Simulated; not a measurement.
## Lattice dynamics of GaN (model cell, started as NiAs type)

Wanted: phonon frequencies of GaN (model cell, started as NiAs type) and what follows from them.

Method: DFT PBEsol, scalar-relativistic, plane waves, PAW; PAW set soft_1.

The structure was built from a prototype and need not be the compound's stable phase.

## Step 1: The structure

Symmetry: P6_3/mmc, No. 194, hexagonal system. Conventional cell: a = 2.853 Å, b = 2.853 Å, c = 4.565 Å, α = 90.00°, β = 90.00°, γ = 120.00°. Nearest to Ga lie 6 N at 2.00 Å. N has 6 Ga at 2.00 Å nearest. Farther neighbours and most contacts between anions are not listed.

As a file:

```cif
data_structure
_symmetry_space_group_name_H-M 'P 1'
_symmetry_Int_Tables_number 1
_cell_length_a 2.8533
_cell_length_b 2.8533
_cell_length_c 4.5653
_cell_angle_alpha 90.000
_cell_angle_beta 90.000
_cell_angle_gamma 120.000
_cell_volume 32.19
loop_
_atom_site_label
_atom_site_type_symbol
_atom_site_fract_x
_atom_site_fract_y
_atom_site_fract_z
_atom_site_occupancy
Ga1 Ga 0.00000 0.00000 0.00000 1
Ga2 Ga 0.00000 0.00000 0.50000 1
N3 N 0.33333 0.66667 0.25000 1
N4 N 0.66667 0.33333 0.75000 1
```

## Step 2: Rough relaxation

A rough relaxation comes first, because large forces or stress need no tight tolerances yet.

File input.yaml:

```yaml
crystal:
  lattice:
    - [2.85332, 0.0, 0.0]
    - [-1.42666, 2.47105, 0.0]
    - [0.0, 0.0, 4.56531]
  atoms:
    - { symbol: Ga, position: [0.0, 0.0, 0.0] }
    - { symbol: Ga, position: [0.0, 0.0, 0.5] }
    - { symbol: "N", position: [0.333333, 0.666667, 0.25] }
    - { symbol: "N", position: [0.666667, 0.333333, 0.75] }
kpoints:
  mp_grid: { grid: [9, 9, 4] }
hamiltonian:
  xc: pbesol
  pseudopotentials: { kind: paw, paw: { folder: soft_1 }, xc_functional: pbe }
scf:
  occupations: { method: gaussian, width: 0.1 }
output:
  forces: true
  stress: true
  eigenvalues: true
relax:
  adjacent_minimum: "off"
  f_tol: 0.05
  max_steps: 80
  cell: { stress_tol: 0.5 }
```

Run with:

```
> dft run input.yaml --threads 4 --pin off --max-ram 10240MiB --backend cpu --events-out ev --progress --plain --runs-dir out
```

Numbers of over 12 decimals in the logs are rounded to 6 here.

The log of the run:

```text
[...]
F+E_penalty+E_count = -8243.43522336 eV   max|allowed force component| = 3.701e-16 eV/Å   (the final SCF, on the basis selected at the relaxed cell)
  cell:  # Å, volume = 38.4717 Å³
    - [2.968616, 0, 0.0]
    - [-1.484308, 2.570897, 0.0]
    - [0.0, 0.0, 5.040833]
  atoms:
    - { symbol: Ga, position: [0, 0, 0.0] }
    - { symbol: Ga, position: [0, 0, 0.500000] }
    - { symbol: N, position: [0.333333, 0.666667, 0.250000] }
    - { symbol: N, position: [0.666667, 0.333333, 0.750000] }
[key lines of the parts left out:]
SCF converged after 8 iterations
Free energy (F): -8243.435223 eV
Fermi energy:    13.411469 eV
P = ⅓ Tr σ = 0.0623 GPa (0.623 kbar)
```

It took 3.6 s on 4 threads of AMD EPYC 7R13 (Zen 3), shared host; peak memory 0.4 GiB; 12 s of CPU time.

Relaxation path:

| step | energy less that of the first step (eV) | largest force component (eV/Å) | pressure (GPa) | volume (Å³) |
| --- | --- | --- | --- | --- |
| 1 | 0.0000 | 0.0000 | 62.47 | 32.19 |
| 2 | -0.8686 | 0.0000 | 29.82 | 34.69 |
| 3 | -1.1871 | 0.0000 | 5.73 | 37.47 |
| 4 | -1.2051 | 0.0000 | 0.97 | 38.13 |
| 5 | -1.2052 | 0.0000 | -0.06 | 38.30 |
| 6* | -1.2400 | 0.0000 | 1.12 | 38.30 |
| 7 | -1.2405 | 0.0000 | 0.06 | 38.47 |
| 8* | -1.2408 | 0.0000 | 0.06 | 38.47 |

Relaxation steps marked * repeat the geometry before them on a plane-wave basis chosen anew for their cell, so energy and pressure can jump there.

Forces are held to the 24 operations that the run works with; a distortion that breaks them can't arise in this run.

| conventional cell, symmetrised | before | after | change |
| --- | --- | --- | --- |
| a (Å) | 2.853 | 2.969 | +4.0 % |
| b (Å) | 2.853 | 2.969 | +4.0 % |
| c (Å) | 4.565 | 5.041 | +10.4 % |
| volume (Å³/atom) | 8.05 | 9.62 | +19.5 % |

The relaxed structure:

```xyz
4
Lattice="2.9686 0.0000 0.0000 -1.4843 2.5709 0.0000 0.0000 0.0000 5.0408" Properties=species:S:1:pos:R:3 pbc="T T T"
Ga    0.0000    0.0000    0.0000
Ga    0.0000    0.0000    2.5204
N     0.0000    1.7139    1.2602
N     1.4843    0.8570    3.7806
```

A gap read on the k-mesh alone can miss the band edges.

This step gave:

```
pressure           : 0.06227 GPa
gap on the k-mesh  : 1.220 eV
volume per atom    : 9.618 Å³
direct gap on mesh : 1.727 eV
```

In this step the volume went from 8.05 to 9.62 Å³/atom.

## Step 3: Relaxation

Harmonic phonons are second derivatives at a point where the forces vanish, and they are wanted at zero stress, so atoms and cell are relaxed first.

input.yaml, the sections that differ from step 2:

```yaml
crystal:
  lattice:
    - [2.9686156845, 0.0, 0.0]
    - [-1.4843078422, 2.5708965968, 0.0]
    - [0.0, 0.0, 5.0408334087]
  atoms:
    - { symbol: Ga, position: [0.0, 0.0, 0.0] }
    - { symbol: Ga, position: [0.0, 0.0, 0.5] }
    - { symbol: "N", position: [0.3333333333, 0.6666666667, 0.25] }
    - { symbol: "N", position: [0.6666666667, 0.3333333333, 0.75] }
kpoints:
  mp_grid: { grid: [9, 9, 6] }
scf:
  occupations: { method: gaussian, width: 0.02 }
relax:
  adjacent_minimum: "off"
  f_tol: 0.005
  max_steps: 80
  cell: { stress_tol: 0.05 }
# hamiltonian, output: as in step 2
```

The log of the run:

```text
[...]
Crystal: 4 atoms, lattice volume = 38.472 Å³
Basis set: ecut = 420 eV, 737 PW (Γ), exchange–correlation on 40×40×72 points (8 copies of the dense FFT grid, shifted against one another)
Bands: 22, of which v1, the nominal top of the filled ones, is band 18 counted from 1 (17 counted from 0)
Symmetry: 24 space group operations
[...]
k-points: 48 of 486
[...]
--- Relaxed structure (3 steps of the walk, 3 accepted, 1 SCFs on fresh bases) ---
[...]
cell:  # Å, volume = 38.4828 Å³
    - [2.969029, -2.8871499372882072e-11, 0.0]
    - [-1.484515, 2.571255, 0.0]
    - [0.0, 0.0, 5.040892]
  atoms:
    - { symbol: Ga, position: [0, 0, 0] }
    - { symbol: Ga, position: [0, 0, 0.5] }
    - { symbol: N, position: [0.333333, 0.666667, 0.25] }
    - { symbol: N, position: [0.666667, 0.333333, 0.75] }
[key lines of the parts left out:]
SCF converged after 6 iterations
Free energy (F): -8243.434911 eV
Fermi energy:    13.401330 eV
P = ⅓ Tr σ = 0.0088 GPa (0.088 kbar)
```

Run time: 2.4 s. Hardware: 4 threads; peak memory 0.41 GiB; 7.8 s of CPU time.

Little changed from the start: no atom moved by 0.005 Å and no cell edge by 0.1 %.

This step gave:

| Property | Result |
| --- | --- |
| pressure | 0.008817 GPa |
| gap on the k-mesh | 1.219 eV |
| volume per atom | 9.621 Å³ |
| direct gap on mesh | 1.725 eV |

In this step the volume went from 9.62 to 9.62 Å³/atom.

## Step 4: Tight relaxation, k-mesh 9×9×6

Phonons need a cell at rest on their own settings, so the relaxation is repeated with tight tolerances on forces and stress, using the mesh and the filling of the phonon run that follows.

input.yaml, the sections that differ from step 3:

```yaml
crystal:
  lattice:
    - [2.9690292424, 0.0, 0.0]
    - [-1.4845146212, 2.5712547485, 0.0]
    - [0.0, 0.0, 5.0408918401]
  atoms:
    - { symbol: Ga, position: [0.0, 0.0, 0.0] }
    - { symbol: Ga, position: [0.0, 0.0, 0.5] }
    - { symbol: "N", position: [0.3333333333, 0.6666666667, 0.25] }
    - { symbol: "N", position: [0.6666666667, 0.3333333333, 0.75] }
scf:
  occupations: { method: fixed }
relax:
  adjacent_minimum: "off"
  f_tol: 0.001
  max_steps: 60
  cell: { stress_tol: 0.01 }
# kpoints, hamiltonian, output: as in step 3
```

The log of the run:

```text
[...]
Crystal: 4 atoms, lattice volume = 38.483 Å³
Basis set: ecut = 420 eV, 737 PW (Γ), exchange–correlation on 40×40×72 points (8 copies of the dense FFT grid, shifted against one another)
Bands: 22, of which v1, the nominal top of the filled ones, is band 18 counted from 1 (17 counted from 0)
Symmetry: 24 space group operations
[...]
k-points: 48 of 486
[...]
--- Relaxed structure (2 steps of the walk, 2 accepted, 1 SCFs on fresh bases) ---
[...]
cell:  # Å, volume = 38.4835 Å³
    - [2.969013, 0.0, 0.0]
    - [-1.484507, 2.571241, 0.0]
    - [0.0, 0.0, 5.041037]
  atoms:
    - { symbol: Ga, position: [0, 0, 0.0] }
    - { symbol: Ga, position: [0, 0, 0.500000] }
    - { symbol: N, position: [0.333333, 0.666667, 0.250000] }
    - { symbol: N, position: [0.666667, 0.333333, 0.750000] }
[key lines of the parts left out:]
SCF converged after 4 iterations
Free energy (F): -8243.434910 eV
Fermi energy:    12.791685 eV
P = ⅓ Tr σ = 0.0039 GPa (0.039 kbar)
```

Elapsed: 1.7 s, on 4 threads; peak memory 0.41 GiB; 5.4 s of CPU time.

Little changed from the start: no atom moved by 0.005 Å and no cell edge by 0.1 %.

This step gave:

| Item | Value |
| --- | --- |
| pressure | 0.003928 GPa |
| gap on the k-mesh | 1.218 eV |
| direct gap on mesh | 1.724 eV |

The forces vanish by symmetry and the pressure is 0.004 GPa, within the tolerances set. The cell now holds 9.62 Å³/atom.

## Step 5: A first phonon run

The phonons are first tried on the mesh that the gap suggested.

input.yaml, the sections that differ from step 4:

```yaml
crystal:
  lattice:
    - [2.9690130579, 0.0, 0.0]
    - [-1.4845065289, 2.5712407323, 0.0]
    - [0.0, 0.0, 5.0410373536]
  atoms:
    - { symbol: Ga, position: [0.0, 0.0, 0.0] }
    - { symbol: Ga, position: [0.0, 0.0, 0.5] }
    - { symbol: "N", position: [0.3333333333, 0.6666666667, 0.25] }
    - { symbol: "N", position: [0.6666666667, 0.3333333333, 0.75] }
output:
  eigenvalues: true
phonons:
  method: dfpt
  dielectric: true
  rigid_motions: translations
  raman: true
# kpoints, hamiltonian, scf: as in step 4
# relax: removed
```

The log of the run:

```text
[...]
Crystal: 4 atoms, lattice volume = 38.484 Å³
Basis set: ecut = 420 eV, 737 PW (Γ), exchange–correlation on 40×40×72 points (8 copies of the dense FFT grid, shifted against one another)
Bands: 22, of which v1, the nominal top of the filled ones, is band 18 counted from 1 (17 counted from 0)
Symmetry: 24 space group operations
k-points: 140 of 486 (irreducible under 2 space group operations, time reversal used)
[...]
ω (cm⁻¹)  modes    IR ((D/Å)²/amu)  static Raman (Å⁴/amu)  depolarisation
[...]
308.93      2            94.2628                 0.0000               —
        404.53      2             0.0000                 0.0613           0.750
        418.13      1             0.0000                 0.0000               —
        597.76      1             0.0000                 0.0000               —
        602.62      1            54.3723                 0.0000               —
[key lines of the parts left out:]
SCF converged after 9 iterations
Free energy (F): -8243.434910 eV
Fermi energy:    12.791685 eV
```

The job ended after 5 min (4 threads; peak memory 2.6 GiB).

This step gave:

```
sum-rule residual before enforcement                    : 4.27e-5 eV/Å²
miss of the charge sum rule                             : 0.002012 e
estimated error of the dielectric tensor                : 0.02751
estimated error of the Born charges                     : 0.01453 e
point group                                             : 6/mmm
highest optical mode at the zone centre (no LO-TO term) : 597.8 cm⁻¹
lowest optical zone-centre mode                         : -19.78 cm⁻¹
mean high-frequency dielectric constant                 : 8.910
largest Born charge (third of the trace)                : 3.537 e
top of the zone-centre spectrum with the field          : 629.5 cm⁻¹
```

The highest optical mode at Γ without the field comes at 597.8 cm⁻¹, but the log warns of the mesh: “the force constants stand on the 9×9×6 k-mesh, whose period is 11.20 times the interband length at k = (0.0000, 0.0000, 0.0000), direct gap 1.724 eV, under 14: take them and everything formed from them as unconverged”.

## Step 6: Relaxing to small forces for the phonons, k-mesh 12×12×8

The k mesh is raised to 12×12×8 since a zone-centre run on the first mesh warned that it was too coarse for the force constants, and the cell is relaxed again on it.

input.yaml, the sections that differ from step 5:

```yaml
kpoints:
  mp_grid: { grid: [12, 12, 8] }
output:
  forces: true
  stress: true
  eigenvalues: true
relax:
  adjacent_minimum: "off"
  f_tol: 0.001
  max_steps: 60
  cell: { stress_tol: 0.01 }
# crystal, hamiltonian, scf: as in step 5
# phonons: removed
```

The log of the run:

```text
[...]
Crystal: 4 atoms, lattice volume = 38.484 Å³
Basis set: ecut = 420 eV, 737 PW (Γ), exchange–correlation on 40×40×72 points (8 copies of the dense FFT grid, shifted against one another)
Bands: 22, of which v1, the nominal top of the filled ones, is band 18 counted from 1 (17 counted from 0)
Symmetry: 24 space group operations
[...]
k-points: 95 of 1152
[...]
--- Relaxed structure (2 steps of the walk, 2 accepted, 1 SCFs on fresh bases) ---
[...]
cell:  # Å, volume = 38.4854 Å³
    - [2.969060, -2.88680464496871e-11, 0.0]
    - [-1.484530, 2.571282, 0.0]
    - [0.0, 0.0, 5.041126]
  atoms:
    - { symbol: Ga, position: [0, 0, 0] }
    - { symbol: Ga, position: [0, 0, 0.5] }
    - { symbol: N, position: [0.333333, 0.666667, 0.25] }
    - { symbol: N, position: [0.666667, 0.333333, 0.75] }
[key lines of the parts left out:]
SCF converged after 4 iterations
Free energy (F): -8243.435540 eV
Fermi energy:    12.797995 eV
P = ⅓ Tr σ = 0.0071 GPa (0.071 kbar)
```

Elapsed: 2.6 s, on 4 threads; peak memory 0.45 GiB; 9.1 s of CPU time.

Little changed from the start: no atom moved by 0.005 Å and no cell edge by 0.1 %.

This step gave:

```yaml
pressure: 0.007113 GPa
gap_on_the_k_mesh: 1.211 eV
```

The forces vanish by symmetry and the pressure is 0.007 GPa, within the tolerances set. The cell now holds 9.62 Å³/atom.

[end of part 1 of 3]

[Logs are printed without paths, hosts, clocks, repeated set-up lines and the standing remarks that a program may print on its own settings, such as how far it seeks lower states.]

[Hosts, paths, dates, database ids (printed as entryN), source tags and the programs' standing remarks are cut or masked in the printed files.]
